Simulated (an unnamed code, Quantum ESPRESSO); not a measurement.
# Ni(111), 5 layers against a metal electrode, part 6 of 7

Aim: potential against charge for Ni(111), 5 layers facing a metal electrode, and the capacitance that follows.

Quantum ESPRESSO 7.5; plane-wave DFT, PBEsol, GBRV ultrasoft pseudopotentials; geometry by the unnamed code with PAW datasets.

So far. Step 10 (Self-consistent run: charge 0.0322 e): The electrode's potential over the Fermi level goes from 7.592 to 10.058 eV, the far face's from 5.180 to 5.191 eV. Step 10 (Self-consistent run: charge 0.0322 e): Gauss's law asks for a slope of 180.95 q/A = 1.086 eV/Å in the gap; the run gives 1.087.

**12. SCF with pw.x: constant Fermi level -3.0 eV**

GC-SCF turns the question round: the Fermi level is set (gcscf_mu, against the electrode) and the charge is found.

mu0.in reads:

```
&control
  prefix = 'mu0'
  outdir = './out'
  pseudo_dir = './pseudo'
  calculation = 'scf'
  tprnfor = .true.
/
&system
  ibrav = 0
  nat = 5
  ntyp = 1
  ecutwfc = 40
  ecutrho = 200
  occupations = 'smearing'
  smearing = 'mv'
  degauss = 0.02
  assume_isolated = 'esm'
  esm_bc = 'bc3'
  lgcscf = .true.
  gcscf_mu = -3.0
  nspin = 2
  starting_magnetization(1) = 0.12
  gcscf_conv_thr = 0.001
/
&electrons
  conv_thr = 1e-09
  mixing_beta = 0.2
  electron_maxstep = 160
  mixing_mode = 'TF'
  diagonalization = 'rmm-davidson'
  diago_rmm_conv = .false.
  diago_full_acc = .true.
/
ATOMIC_SPECIES
  Ni  58.6934  ni_pbesol_v1.4.uspp.F.UPF
CELL_PARAMETERS angstrom
  2.48901586975992 0.00000000000000 0.00000000000000
  1.24450793487996 2.15555097363471 0.00000000000000
  0.00000000000000 0.00000000000000 23.12909179020000
ATOMIC_POSITIONS crystal
  Ni  0.666666666667 0.666666666667 -0.110250614693
  Ni  0.000000000000 0.000000000000 -0.022384088593
  Ni  0.333333333333 0.333333333333 0.065482437507
  Ni  0.666666666667 0.666666666667 0.153310436411
  Ni  -0.000000000000 0.000000000000 0.239957393810
K_POINTS automatic
  12 12 1 0 0 0
```

Command:

```
$ OMP_NUM_THREADS=1 mpirun -n 8 pw.x -nk 8 -in mu0.in > mu0.out
```

The log of the run:

```text
[banner, memory and clock lines left out]
Program PWSCF v.7.5 starts

          URL

     Message from routine iosys:
     eigenvalues have to be converged: diago_rmm_conv=.TRUE.
     Message from routine setup:
     using ibrav=0 with symmetry is DISCOURAGED, use correct ibrav instead

     G-vector sticks info

     bravais-lattice index     =            0
     lattice parameter (alat)  =       4.7036  a.u.
     unit-cell volume          =     837.4158 (a.u.)^3
     number of atoms/cell      =            5
     number of atomic types    =            1
     number of electrons       =        90.00
     number of Kohn-Sham states=           54
     kinetic-energy cutoff     =      40.0000  Ry
     charge density cutoff     =     200.0000  Ry
     scf convergence threshold =      1.0E-09
     mixing beta               =       0.2000
     number of iterations used =            8  TF        mixing
     Exchange-correlation= SLA  PW   PSX  PSC
                           (   1   4  10   8   0   0   0)

     Effective Screening Medium Method
     Boundary Conditions: Vacuum-Slab-Metal
     total charge in unit cell        =   0.0000
     grid points for fit at edges     =        4

     >>>>> Grand-Canonical SCF is activated <<<<<
     Initial Total Charge  =     0.000000 e
     Target Fermi Energy   =    -3.000000 eV
     Thr. of Fermi Energy  =     0.001000 eV
     Wave-shift of Kerker  =     0.400000 bohr^-1
     Wave-shift of Hartree =     1.500000 bohr^-1
     Mixing Rate of Fermi  =     0.050000

     celldm(1)=   4.703558  celldm(2)=   0.000000  celldm(3)=   0.000000
     celldm(4)=   0.000000  celldm(5)=   0.000000  celldm(6)=   0.000000

     crystal axes: (cart. coord. in units of alat)
               a(1) = (   1.000000   0.000000   0.000000 )
               a(2) = (   0.500000   0.866025   0.000000 )
               a(3) = (   0.000000   0.000000   9.292465 )

     reciprocal axes: (cart. coord. in units 2 pi/alat)
               b(1) = (  1.000000 -0.577350  0.000000 )
               b(2) = (  0.000000  1.154701  0.000000 )
               b(3) = (  0.000000  0.000000  0.107614 )

     PseudoPot. # 1 for Ni read from file:
     ./pseudo/ni_pbesol_v1.4.uspp.F.UPF
     Pseudo is Ultrasoft + core correction, Zval = 18.0
     Generated by new atomic code, or converted to UPF format
     Using radial grid of  865 points,  6 beta functions with:
                l(1) =   0
                l(2) =   0
                l(3) =   1
                l(4) =   1
                l(5) =   2
                l(6) =   2
     Q(r) pseudized with 10 coefficients,  rinner =    0.980   0.980   0.980
                                                       0.980   0.980

     atomic species   valence    mass     pseudopotential
[...]
k(    1) = (   0.0000000   0.0000000   0.0000000), wk =   0.0069444
        k(    2) = (   0.0000000   0.0962250   0.0000000), wk =   0.0416667
        k(    3) = (   0.0000000   0.1924501   0.0000000), wk =   0.0416667
        k(    4) = (   0.0000000   0.2886751   0.0000000), wk =   0.0416667
        k(    5) = (   0.0000000   0.3849002   0.0000000), wk =   0.0416667
        k(    6) = (   0.0000000   0.4811252   0.0000000), wk =   0.0416667
        k(    7) = (   0.0000000  -0.5773503   0.0000000), wk =   0.0208333
        k(    8) = (   0.0833333   0.1443376   0.0000000), wk =   0.0416667
        k(    9) = (   0.0833333   0.2405626   0.0000000), wk =   0.0833333
        k(   10) = (   0.0833333   0.3367877   0.0000000), wk =   0.0833333
        k(   11) = (   0.0833333   0.4330127   0.0000000), wk =   0.0833333
        k(   12) = (   0.0833333  -0.6254628   0.0000000), wk =   0.0833333
        k(   13) = (   0.1666667   0.2886751   0.0000000), wk =   0.0416667
        k(   14) = (   0.1666667   0.3849002   0.0000000), wk =   0.0833333
        k(   15) = (   0.1666667  -0.6735753   0.0000000), wk =   0.0833333
        k(   16) = (   0.1666667  -0.5773503   0.0000000), wk =   0.0416667
        k(   17) = (   0.2500000  -0.7216878   0.0000000), wk =   0.0416667
        k(   18) = (   0.2500000  -0.6254628   0.0000000), wk =   0.0833333
        k(   19) = (   0.3333333  -0.5773503   0.0000000), wk =   0.0138889

     Dense  grid:    40109 G-vectors     FFT dimensions: (  24,  24, 200)

     Smooth grid:    28759 G-vectors     FFT dimensions: (  20,  20, 180)

     Check: negative core charge=   -0.000017
     Generating pointlists ...
     new r_m :   0.4087 (alat units)  1.9223 (a.u.) for type    1

     Initial potential from superposition of free atoms

     starting charge      80.0000, renormalised to      90.0000

     negative rho (up, down):  1.063E-03 8.349E-04
     Starting wfcs are   65 randomized atomic wfcs

     Self-consistent Calculation

     iteration #  1     ecut=    40.00 Ry     beta= 0.20
     Davidson diagonalization with overlap
     ethr =  1.00E-05,  avg # of iterations =170.7

     total energy              =   -1678.99279319 Ry
     estimated scf accuracy    <     143.27647085 Ry

     total charge of GC-SCF    =       0.05788810 e
     the Fermi energy          =      14.83076486 eV
                        (error :      17.83076486 eV)

     total magnetization       =     0.85 Bohr mag/cell
     absolute magnetization    =     0.87 Bohr mag/cell

     iteration #  2     ecut=    40.00 Ry     beta= 0.20
     Davidson diagonalization with overlap
     ethr =  1.00E-05,  avg # of iterations = 77.8

     total energy              =   -1709.11156375 Ry
     estimated scf accuracy    <      28.13163657 Ry

     total charge of GC-SCF    =       0.00345931 e
     the Fermi energy          =     -17.38262905 eV
                        (error :      14.38262905 eV)

     total magnetization       =     3.22 Bohr mag/cell
     absolute magnetization    =     3.40 Bohr mag/cell

     iteration #  3     ecut=    40.00 Ry     beta= 0.20
     RMM-DIIS diagonalization
     c_bands:  2 eigenvalues not converged
[MPI's abort notice left out]

"abort". This may have caused other processes in the application to be
terminated by signals sent by prterun (as reported here).
```

The run ended with an error.

**13. SCF with pw.x: constant Fermi level -6.0 eV**

mu1.in, as its differences from the input of step 12:

```diff
@@ -1,3 +1,3 @@
 &control
-  prefix = 'mu0'
+  prefix = 'mu1'
   outdir = './out'
@@ -19,3 +19,3 @@
   lgcscf = .true.
-  gcscf_mu = -3.0
+  gcscf_mu = -6.0
   nspin = 2
```

Command:

```
$ OMP_NUM_THREADS=1 mpirun -n 8 pw.x -nk 8 -in mu1.in > mu1.out
```

The log of the run:

```text
[banner, memory and clock lines left out]
Program PWSCF v.7.5 starts

          URL

     Message from routine iosys:
     eigenvalues have to be converged: diago_rmm_conv=.TRUE.
     Message from routine setup:
     using ibrav=0 with symmetry is DISCOURAGED, use correct ibrav instead

     G-vector sticks info

     bravais-lattice index     =            0
     lattice parameter (alat)  =       4.7036  a.u.
     unit-cell volume          =     837.4158 (a.u.)^3
     number of atoms/cell      =            5
     number of atomic types    =            1
     number of electrons       =        90.00
     number of Kohn-Sham states=           54
     kinetic-energy cutoff     =      40.0000  Ry
     charge density cutoff     =     200.0000  Ry
     scf convergence threshold =      1.0E-09
     mixing beta               =       0.2000
     number of iterations used =            8  TF        mixing
     Exchange-correlation= SLA  PW   PSX  PSC
                           (   1   4  10   8   0   0   0)

     Effective Screening Medium Method
     Boundary Conditions: Vacuum-Slab-Metal
     total charge in unit cell        =   0.0000
     grid points for fit at edges     =        4

     >>>>> Grand-Canonical SCF is activated <<<<<
     Initial Total Charge  =     0.000000 e
     Target Fermi Energy   =    -6.000000 eV
     Thr. of Fermi Energy  =     0.001000 eV
     Wave-shift of Kerker  =     0.400000 bohr^-1
     Wave-shift of Hartree =     1.500000 bohr^-1
     Mixing Rate of Fermi  =     0.050000

     celldm(1)=   4.703558  celldm(2)=   0.000000  celldm(3)=   0.000000
     celldm(4)=   0.000000  celldm(5)=   0.000000  celldm(6)=   0.000000

     crystal axes: (cart. coord. in units of alat)
               a(1) = (   1.000000   0.000000   0.000000 )
               a(2) = (   0.500000   0.866025   0.000000 )
               a(3) = (   0.000000   0.000000   9.292465 )

     reciprocal axes: (cart. coord. in units 2 pi/alat)
               b(1) = (  1.000000 -0.577350  0.000000 )
               b(2) = (  0.000000  1.154701  0.000000 )
               b(3) = (  0.000000  0.000000  0.107614 )

     PseudoPot. # 1 for Ni read from file:
     ./pseudo/ni_pbesol_v1.4.uspp.F.UPF
     Pseudo is Ultrasoft + core correction, Zval = 18.0
     Generated by new atomic code, or converted to UPF format
     Using radial grid of  865 points,  6 beta functions with:
                l(1) =   0
                l(2) =   0
                l(3) =   1
                l(4) =   1
                l(5) =   2
                l(6) =   2
     Q(r) pseudized with 10 coefficients,  rinner =    0.980   0.980   0.980
                                                       0.980   0.980

     atomic species   valence    mass     pseudopotential
[...]
k(    1) = (   0.0000000   0.0000000   0.0000000), wk =   0.0069444
        k(    2) = (   0.0000000   0.0962250   0.0000000), wk =   0.0416667
        k(    3) = (   0.0000000   0.1924501   0.0000000), wk =   0.0416667
        k(    4) = (   0.0000000   0.2886751   0.0000000), wk =   0.0416667
        k(    5) = (   0.0000000   0.3849002   0.0000000), wk =   0.0416667
        k(    6) = (   0.0000000   0.4811252   0.0000000), wk =   0.0416667
        k(    7) = (   0.0000000  -0.5773503   0.0000000), wk =   0.0208333
        k(    8) = (   0.0833333   0.1443376   0.0000000), wk =   0.0416667
        k(    9) = (   0.0833333   0.2405626   0.0000000), wk =   0.0833333
        k(   10) = (   0.0833333   0.3367877   0.0000000), wk =   0.0833333
        k(   11) = (   0.0833333   0.4330127   0.0000000), wk =   0.0833333
        k(   12) = (   0.0833333  -0.6254628   0.0000000), wk =   0.0833333
        k(   13) = (   0.1666667   0.2886751   0.0000000), wk =   0.0416667
        k(   14) = (   0.1666667   0.3849002   0.0000000), wk =   0.0833333
        k(   15) = (   0.1666667  -0.6735753   0.0000000), wk =   0.0833333
        k(   16) = (   0.1666667  -0.5773503   0.0000000), wk =   0.0416667
        k(   17) = (   0.2500000  -0.7216878   0.0000000), wk =   0.0416667
        k(   18) = (   0.2500000  -0.6254628   0.0000000), wk =   0.0833333
        k(   19) = (   0.3333333  -0.5773503   0.0000000), wk =   0.0138889

     Dense  grid:    40109 G-vectors     FFT dimensions: (  24,  24, 200)

     Smooth grid:    28759 G-vectors     FFT dimensions: (  20,  20, 180)

     Check: negative core charge=   -0.000017
     Generating pointlists ...
     new r_m :   0.4087 (alat units)  1.9223 (a.u.) for type    1

     Initial potential from superposition of free atoms

     starting charge      80.0000, renormalised to      90.0000

     negative rho (up, down):  1.063E-03 8.349E-04
     Starting wfcs are   65 randomized atomic wfcs

     Self-consistent Calculation

     iteration #  1     ecut=    40.00 Ry     beta= 0.20
     Davidson diagonalization with overlap
     ethr =  1.00E-05,  avg # of iterations =170.7

     total energy              =   -1678.91220019 Ry
     estimated scf accuracy    <     143.54738791 Ry

     total charge of GC-SCF    =       0.06733450 e
     the Fermi energy          =      14.68076486 eV
                        (error :      20.68076486 eV)

     total magnetization       =     0.73 Bohr mag/cell
     absolute magnetization    =     0.77 Bohr mag/cell

     iteration #  2     ecut=    40.00 Ry     beta= 0.20
     Davidson diagonalization with overlap
     ethr =  1.00E-05,  avg # of iterations = 81.8

     total energy              =   -1708.03392811 Ry
     estimated scf accuracy    <      28.13448918 Ry

     total charge of GC-SCF    =       0.00807084 e
     the Fermi energy          =     -19.85060940 eV
                        (error :      13.85060940 eV)

     total magnetization       =     2.59 Bohr mag/cell
     absolute magnetization    =     2.80 Bohr mag/cell

     iteration #  3     ecut=    40.00 Ry     beta= 0.20
     RMM-DIIS diagonalization
     c_bands:  3 eigenvalues not converged
[MPI's abort notice left out]

"abort". This may have caused other processes in the application to be
terminated by signals sent by prterun (as reported here).
```

The run ended with an error.

(Continued in part 7 of 7.)

[Logs are printed without paths, hosts, clocks, repeated set-up lines and the standing remarks that a program may print on its own settings, such as how far it seeks lower states.]

[Hosts, paths, dates, database ids (printed as entryN), source tags and the programs' standing remarks are cut or masked in the printed files.]

[Maps of the electrostatic potential energy from the unnamed code leave out the sawtooth potential of an applied field or a dipole correction, so their vacuum need not be flat; planar profiles and work functions include it.]
